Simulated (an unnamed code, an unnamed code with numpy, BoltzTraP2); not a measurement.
# NaTlCl2 (invented, CuAu-ordered zincblende type): band edges, effective masses and transport, part 2 of 2

How do electrons and holes move in NaTlCl2 (invented, CuAu-ordered zincblende type)? Find the band edges, their curvature and the transport coefficients against doping.

unnamed code; DFT LDA, scalar-relativistic, plane waves, PAW.

So far, gap on the ground-state mesh (eV): step 2 (a first look on a coarse mesh) 2.34; step 3 (rough relaxation) 2.93; step 4 (relaxation) 2.92; step 5 (tight relaxation) 3.02; step 9 (curvature at the band edges) 3.02.

## 10. Transport from the interpolated bands

The bands are interpolated by star functions and summed on a fine mesh. With rigid bands and one relaxation time τ, the Seebeck coefficient is free of τ and the conductivities scale with it.

This step: DFT LDA, scalar-relativistic, plane waves, PAW (unnamed code with numpy post-processing).

Numbers from this step:

* hole density-of-states mass at 300 K: 1.59 m_e, all valleys
* electron density-of-states mass at 300 K: 0.458 m_e, all valleys; rough where light
* gap used: 3.017 eV

Rigid bands, constant relaxation time; rows that the mesh does not resolve are left out; y agrees with x. Transport, by row, the first 40 of 48 rows:

```csv
T (K),"doping (cm^-3, + holes)",mu - E_VBM (eV),S x (uV/K),S z (uV/K),sigma/tau x (1/(Ω m s)),sigma/tau z (1/(Ω m s)),kappa_e/tau x (W/(m K s)),kappa_e/tau z (W/(m K s)),S² sigma/tau x (W/(m K² s)),S² sigma/tau z (W/(m K² s)),"R_H, B along z (cm³/C)",Lorenz number (1e-8 V²/K²),conductivity mass (m_e),minority/majority carriers,mean S with tau ~ 1/DOS (uV/K)
300,-1.00e21,3.302,-97.8,-79.4,2.70e19,2.53e19,2.07e14,1.70e14,2.59e11,1.59e11,-0.00754,2.45,1.07,1.70e-57,46.1
300,-3.00e20,3.237,-94.9,-98.4,1.17e19,1.11e19,1.10e14,9.41e13,1.05e11,1.08e11,-0.0247,3.04,0.736,7.00e-56,53.8
300,-1.00e20,3.163,-86.3,-89.1,5.24e18,4.69e18,4.43e13,4.10e13,3.90e10,3.72e10,-0.065,2.85,0.557,3.60e-54,-18.6
300,-3.00e19,3.082,-132.3,-132.1,1.73e18,1.56e18,1.18e13,1.07e13,3.03e10,2.72e10,-0.209,2.28,0.505,2.80e-52,-85.7
300,-1.00e19,3.034,-206.6,-207.3,5.96e17,5.35e17,3.72e12,3.32e12,2.54e10,2.30e10,-0.626,2.08,0.49,5.30e-51,-156.8
300,-3.00e18,2.996,-302.1,-303.5,1.81e17,1.62e17,1.09e12,9.67e11,1.65e10,1.49e10,-2.09,1.99,0.483,7.90e-50,-249.7
300,-1.00e18,2.965,-394.3,-395.9,6.07e16,5.42e16,3.59e11,3.19e11,9.44e9,8.50e9,-6.27,1.97,0.481,7.80e-49,-341
300,-1.00e17,2.905,-591.5,-593.2,6.09e15,5.43e15,3.58e10,3.18e10,2.13e9,1.91e9,-62.7,1.96,0.48,8.10e-47,-537.8
300,1.00e17,0.1608,752,742.7,1.33e15,2.56e15,7.71e9,1.31e10,7.53e8,1.41e9,61.9,1.82,1.62,8.10e-47,690.8
300,1.00e18,0.1011,553.8,544.4,1.33e16,2.56e16,7.71e10,1.31e11,4.08e9,7.59e9,6.19,1.82,1.62,8.10e-49,492.6
300,3.00e18,0.0723,459.5,450.1,3.99e16,7.67e16,2.32e11,3.93e11,8.43e9,1.55e10,2.06,1.82,1.62,8.80e-50,398.4
300,1.00e19,0.04,357.1,347.5,1.33e17,2.54e17,7.76e11,1.31e12,1.69e10,3.07e10,0.619,1.84,1.63,7.60e-51,296.3
300,3.00e19,0.0083,266.2,256.2,3.94e17,7.52e17,2.35e12,3.95e12,2.80e10,4.93e10,0.206,1.87,1.65,7.40e-52,206.1
300,1.00e20,-0.0338,174.8,163.3,1.28e18,2.38e18,8.07e12,1.32e13,3.90e10,6.35e10,0.0615,1.98,1.71,4.40e-53,115.6
300,3.00e20,-0.0882,110.3,94.5,3.55e18,6.19e18,2.52e13,3.83e13,4.32e10,5.52e10,0.0201,2.22,1.91,1.80e-54,47.3
300,1.00e21,-0.1714,83.4,57.6,9.58e18,1.37e19,7.85e13,1.01e14,6.66e10,4.55e10,0.00534,2.61,2.57,2.10e-56,-15.3
600,-1.00e21,3.27,-152.9,-129.4,2.59e19,2.16e19,3.61e14,2.60e14,6.05e11,3.62e11,-0.00737,2.23,1.15,6.40e-29,28.2
600,-3.00e20,3.181,-186.5,-172.2,9.83e18,8.66e18,1.80e14,1.34e14,3.42e11,2.57e11,-0.0257,2.91,0.895,1.20e-27,-10.6
600,-1.00e20,3.103,-218,-209.6,3.98e18,3.54e18,7.95e13,6.20e13,1.89e11,1.55e11,-0.0743,3.21,0.736,1.60e-26,-77
600,-3.00e19,3.025,-281.9,-276,1.34e18,1.19e18,2.63e13,2.10e13,1.06e11,9.09e10,-0.239,3.18,0.656,2.40e-25,-161.9
600,-1.00e19,2.961,-362.2,-357.2,4.64e17,4.14e17,8.95e12,7.20e12,6.09e10,5.29e10,-0.707,3.12,0.63,2.50e-24,-248.8
600,-3.00e18,2.896,-460.5,-455.9,1.41e17,1.26e17,2.70e12,2.18e12,3.00e10,2.62e10,-2.34,3.09,0.621,2.90e-23,-349.4
600,-1.00e18,2.839,-553.6,-549.1,4.73e16,4.22e16,9.01e11,7.27e11,1.45e10,1.27e10,-7.02,3.08,0.618,2.70e-22,-443.1
600,-1.00e17,2.719,-751.3,-746.9,4.74e15,4.23e15,9.02e10,7.28e10,2.68e9,2.36e9,-70.2,3.08,0.617,2.70e-20,-641.1
600,1.00e17,0.3897,882.4,851.5,1.07e15,1.77e15,1.44e10,1.80e10,8.35e8,1.28e9,59.2,1.99,2.16,2.70e-20,784.2
600,1.00e18,0.2705,684,653.2,1.07e16,1.77e16,1.44e11,1.80e11,5.02e9,7.56e9,5.92,1.99,2.16,2.70e-22,585.8
600,3.00e18,0.2136,589.6,558.7,3.21e16,5.31e16,4.31e11,5.39e11,1.12e10,1.66e10,1.97,1.99,2.16,3.00e-23,491.3
600,1.00e19,0.1508,486.5,455.5,1.07e17,1.76e17,1.43e12,1.79e12,2.53e10,3.65e10,0.591,1.99,2.17,2.70e-24,388
600,3.00e19,0.0926,393.8,362.4,3.18e17,5.22e17,4.28e12,5.35e12,4.94e10,6.85e10,0.196,2,2.19,2.90e-25,294.6
600,1.00e20,0.0256,296.5,264.1,1.04e18,1.67e18,1.40e13,1.75e13,9.12e10,1.16e11,0.0581,2.03,2.26,2.40e-26,195.1
600,3.00e20,-0.0429,218.3,183.6,2.94e18,4.47e18,4.00e13,4.91e13,1.40e11,1.51e11,0.0185,2.08,2.45,2.10e-27,111
600,1.00e21,-0.1322,153.9,117.3,8.45e18,1.11e19,1.08e14,1.30e14,2.00e11,1.53e11,0.00459,2.05,3.02,1.10e-28,36.5
900,-1.00e21,3.229,-191.5,-163.3,2.46e19,1.88e19,4.37e14,2.81e14,9.03e11,5.03e11,-0.00715,1.88,1.24,3.90e-19,-17.5
900,-3.00e20,3.114,-257.3,-232,8.48e18,6.90e18,1.87e14,1.25e14,5.61e11,3.71e11,-0.0255,2.33,1.06,5.80e-18,-73.6
900,-1.00e20,3.018,-324.7,-301.7,3.10e18,2.57e18,7.63e13,5.21e13,3.26e11,2.34e11,-0.0778,2.6,0.964,6.00e-17,-149.3
900,-3.00e19,2.919,-413.5,-391.8,9.75e17,8.18e17,2.52e13,1.73e13,1.67e11,1.25e11,-0.26,2.72,0.917,7.20e-16,-243.7
900,-1.00e19,2.832,-503.1,-481.7,3.30e17,2.78e17,8.64e12,5.96e12,8.36e10,6.45e10,-0.779,2.75,0.901,6.60e-15,-335.3
900,-3.00e18,2.738,-604.9,-583.7,9.97e16,8.39e16,2.62e12,1.81e12,3.65e10,2.86e10,-2.6,2.77,0.895,7.40e-14,-437.9
900,-1.00e18,2.652,-699,-677.9,3.33e16,2.80e16,8.77e11,6.06e11,1.63e10,1.29e10,-7.79,2.77,0.894,6.70e-13,-532.2
900,-1.00e17,2.474,-897.2,-876.1,3.33e15,2.81e15,8.78e10,6.07e10,2.68e9,2.15e9,-77.9,2.77,0.893,6.70e-11,-730.5
```

Mean of the diagonal. Seebeck coefficient against p-type doping:

```
p-type doping (cm^-3)  300 K (μV/K)  600 K (μV/K)  900 K (μV/K)
               1.0e17           749           872           950
               1.0e18           551           674           752
               3.0e18           456           579           657
               1.0e19           354           476           554
               3.0e19           263           383           460
               1.0e20           171           286           358
               3.0e20           105           207           270
               1.0e21          74.8           142           184
```

The density of states has structure finer than the step of the table below, so its rows give means over 0.25 eV, whole bins alone (the curve runs from -1.5 to 4.5 eV). Peaks (eV: height): -0.260: 8.19, 3.340: 4.48, 4.340: 2.90.

Table of density of states by energy, zero at the valence-band maximum; means over each step:

| energy (eV) | density of states (states/eV/cell) |
| --- | --- |
| -1.25 | 0.00156 |
| -1.00 | 0.0854 |
| -0.75 | 0.494 |
| -0.50 | 3.11 |
| -0.25 | 4.06 |
| 0.00 | 0.247 |
| 0.25 | 0 |
| 0.50 | 0 |
| 0.75 | 0 |
| 1.00 | 0 |
| 1.25 | 0 |
| 1.50 | 0 |
| 1.75 | 0 |
| 2.00 | 0 |
| 2.25 | 0 |
| 2.50 | 0 |
| 2.75 | 0 |
| 3.00 | 0.0287 |
| 3.25 | 1.45 |
| 3.50 | 3.28 |
| 3.75 | 3.22 |
| 4.00 | 1.68 |
| 4.25 | 2.05 |

Settings: bands on 14×14×10 points, 1387 star functions (5 a point), sums on 81×81×55; no shift of the gap.

The thermal density-of-states mass of electrons, 0.46 mₑ, agrees with 0.46 mₑ from the curvature and the valley count.

## 11. BoltzTraP2

BoltzTraP2 reads the same dense bands, as an independent check.

This step: DFT LDA, scalar-relativistic, plane waves, PAW; rigid bands, constant relaxation time (BoltzTraP2 26.3.1).

On the command line:

```console
$ btp2 -vv -n 2 interpolate -m 3 -e -0.2 -E 0.2 boltztrap.boltztrap
$ btp2 -vv -n 2 integrate interpolation.bt2 300:801:250
```

Wall time 5.1 s (2 threads of Arm Neoverse V1, shared host); peak memory 0.67 GiB; 5.4 s of CPU time.

Resolved: 1.6 or more steps of the interpolation mesh to the thermal or Fermi wavevector, and some 400 points in the thermal shell; interpolated between the rows of .condtens and .halltens to the stated doping; y agrees with x. Transport, by row:

```
T (K)  doping (cm^-3, + holes)  mu - E_VBM (eV)  S x (uV/K)  S z (uV/K)  sigma/tau x (1/(Ω m s))  sigma/tau z (1/(Ω m s))  kappa_e/tau x (W/(m K s))  kappa_e/tau z (W/(m K s))  R_H xyz, B along z (cm³/C)  resolved by the mesh
  300                 -1.00e21            3.302       -98.8       -81.2                  2.74e19                  2.51e19                    1.98e14                    1.68e14                    -0.00758                   yes
  300                 -3.00e20            3.236       -94.6       -94.5                  1.13e19                  1.12e19                    1.13e14                    9.45e13                     -0.0252                    no
  300                 -1.00e20            3.163       -85.9       -92.6                  5.39e18                  4.59e18                    4.29e13                    4.11e13                     -0.0634                    no
  300                 -3.00e19            3.082      -132.6      -136.4                  1.78e18                  1.52e18                    1.17e13                    1.04e13                      -0.203                    no
  300                 -1.00e19            3.033      -207.3      -208.6                  6.04e17                  5.17e17                    3.81e12                    3.30e12                      -0.616                    no
  300                 -1.00e18            2.964      -396.6      -396.7                  6.07e16                  5.18e16                    3.53e11                    3.17e11                       -6.23                    no
  300                  1.00e18           0.1013       551.7       545.6                  1.33e16                  2.57e16                    7.81e10                    1.27e11                        6.25                   yes
  300                  1.00e19           0.0402       355.6       348.2                  1.32e17                  2.56e17                    7.83e11                    1.27e12                       0.625                   yes
  300                  3.00e19           0.0084       265.3       255.9                  3.92e17                  7.60e17                    2.36e12                    3.87e12                       0.208                   yes
  300                  1.00e20          -0.0336       174.1       160.9                  1.27e18                  2.40e18                    8.10e12                    1.33e13                      0.0621                    no
  300                  3.00e20          -0.0885       111.6          94                  3.51e18                  6.18e18                    2.53e13                    3.85e13                      0.0202                   yes
  300                  1.00e21          -0.1716        83.7        58.2                  9.65e18                  1.36e19                    7.87e13                    1.02e14                      0.0053                   yes
  550                 -1.00e21            3.276      -145.2        -122                  2.60e19                  2.21e19                    3.39e14                    2.51e14                    -0.00743                   yes
  550                 -3.00e20             3.19      -170.3      -160.1                  1.01e19                  9.02e18                    1.76e14                    1.31e14                     -0.0257                   yes
  550                 -1.00e20            3.115      -193.4      -191.5                  4.22e18                  3.72e18                    7.72e13                    6.08e13                     -0.0724                    no
  550                 -3.00e19            3.038        -253      -253.6                  1.44e18                  1.26e18                    2.49e13                    2.02e13                      -0.229                   yes
  550                 -1.00e19            2.977      -332.1      -333.2                  5.01e17                  4.35e17                    8.33e12                    6.82e12                      -0.677                   yes
  550                 -1.00e18            2.864      -523.1      -524.3                  5.10e16                  4.42e16                    8.28e11                    6.84e11                       -6.72                   yes
  550                  1.00e18            0.239       665.3       636.4                  1.12e16                  1.91e16                    1.40e11                    1.79e11                        6.04                   yes
  550                  1.00e19           0.1291         468       438.8                  1.11e17                  1.90e17                    1.40e12                    1.79e12                       0.603                   yes
  550                  3.00e19           0.0754       375.6       345.8                  3.31e17                  5.62e17                    4.17e12                    5.34e12                         0.2                   yes
  550                  1.00e20           0.0128       279.5       248.1                  1.08e18                  1.79e18                    1.37e13                    1.75e13                      0.0593                   yes
  550                  3.00e20          -0.0527         204       169.5                  3.03e18                  4.75e18                    3.93e13                    4.94e13                      0.0189                   yes
  550                  1.00e21          -0.1395       144.9       108.3                  8.68e18                  1.15e19                    1.06e14                    1.29e14                     0.00472                   yes
  800                 -1.00e21            3.244        -180      -153.1                  2.50e19                  1.97e19                    4.21e14                    2.81e14                    -0.00725                   yes
  800                 -3.00e20            3.136      -235.2      -214.2                  8.88e18                  7.40e18                    1.91e14                    1.30e14                     -0.0258                   yes
  800                 -1.00e20            3.048      -292.3        -276                  3.35e18                  2.83e18                    8.06e13                    5.61e13                     -0.0774                   yes
  800                 -3.00e19            2.957      -374.5      -360.6                  1.08e18                  9.12e17                    2.69e13                    1.90e13                      -0.256                   yes
  800                 -1.00e19            2.879      -461.6      -448.5                  3.67e17                  3.12e17                    9.28e12                    6.56e12                      -0.764                   yes
  800                 -1.00e18            2.719      -656.3      -643.6                  3.71e16                  3.15e16                    9.41e11                    6.67e11                       -7.63                   yes
  800                  1.00e18           0.4061       743.2       706.2                  9.12e15                  1.35e16                    1.38e11                    1.69e11                        5.31                   yes
  800                  1.00e19            0.247       545.3       508.2                  9.10e16                  1.34e17                    1.38e12                    1.69e12                       0.529                   yes
  800                  3.00e19           0.1704       451.7       414.6                  2.72e17                  3.99e17                    4.11e12                    5.04e12                       0.175                   yes
  800                  1.00e20           0.0845       351.5       314.3                  8.92e17                  1.29e18                    1.34e13                    1.64e13                      0.0516                   yes
  800                  3.00e20           0.0013       265.9       228.8                  2.57e18                  3.57e18                    3.76e13                    4.64e13                      0.0162                   yes
  800                  1.00e21          -0.1017       183.7       149.4                  7.71e18                  9.57e18                    1.03e14                    1.27e14                     0.00382                   yes
```

Where its mesh resolves the carriers it lies within 2 µV/K of the own sums, in the mean over directions.

## 12. Outcome

| Item | Value |
| --- | --- |
| gap | 3.017 eV, indirect |
| valence-band maximum | A |
| conduction-band minimum | Z |
| electron masses (mₑ) | 0.453, 0.453, 0.486 |
| hole masses (mₑ) | 0.908, 1.89, 1.89 |
| Seebeck coefficient at 300 K, n-type 1e19 cm⁻³ (x, y, z) | -207, -207, -207 µV/K |
| Seebeck coefficient at 300 K, p-type 1e19 cm⁻³ (x, y, z) | 357, 357, 348 µV/K |

**Reading.** NaTlCl2 (invented, CuAu-ordered zincblende type) has an indirect gap of 3.02 eV at this level, from A to Z, with conductivity masses of 0.46 mₑ (from the curvature) for electrons and 1.4 mₑ for holes. The conduction valley is nearly isotropic. A second conduction valley lies only 0.209 eV higher and fills at high doping or temperature. At 1e20 cm⁻³ and 300 K the power factor over τ is larger for holes, by a factor of 1.2; equal relaxation times are assumed, which favours heavy bands. BoltzTraP2 and the finer own interpolation differ by 1 µV/K in the median over 6 shared points, 1 at most. Between 1e17 and 1e18 cm⁻³ the Seebeck coefficient of holes falls by 198 µV/K, the (k/e) ln 10 = 198 µV/K a decade of a non-degenerate gas. Semilocal functionals usually give gaps that are too small, and light masses that are too light along with them. Spin–orbit coupling is left out, which can shift and split bands of the heavier elements. The structure was built on a prototype and is not known to exist; its stability against other structures was not tested.

[Launcher and loader lines and one remark on files are left out of these logs.]

[Logs are printed without paths, hosts, clocks, repeated set-up lines and the standing remarks that a program may print on its own settings, such as how far it seeks lower states.]

[Hosts, paths, dates, database ids (printed as entryN), source tags and the programs' standing remarks are cut or masked in the printed files.]
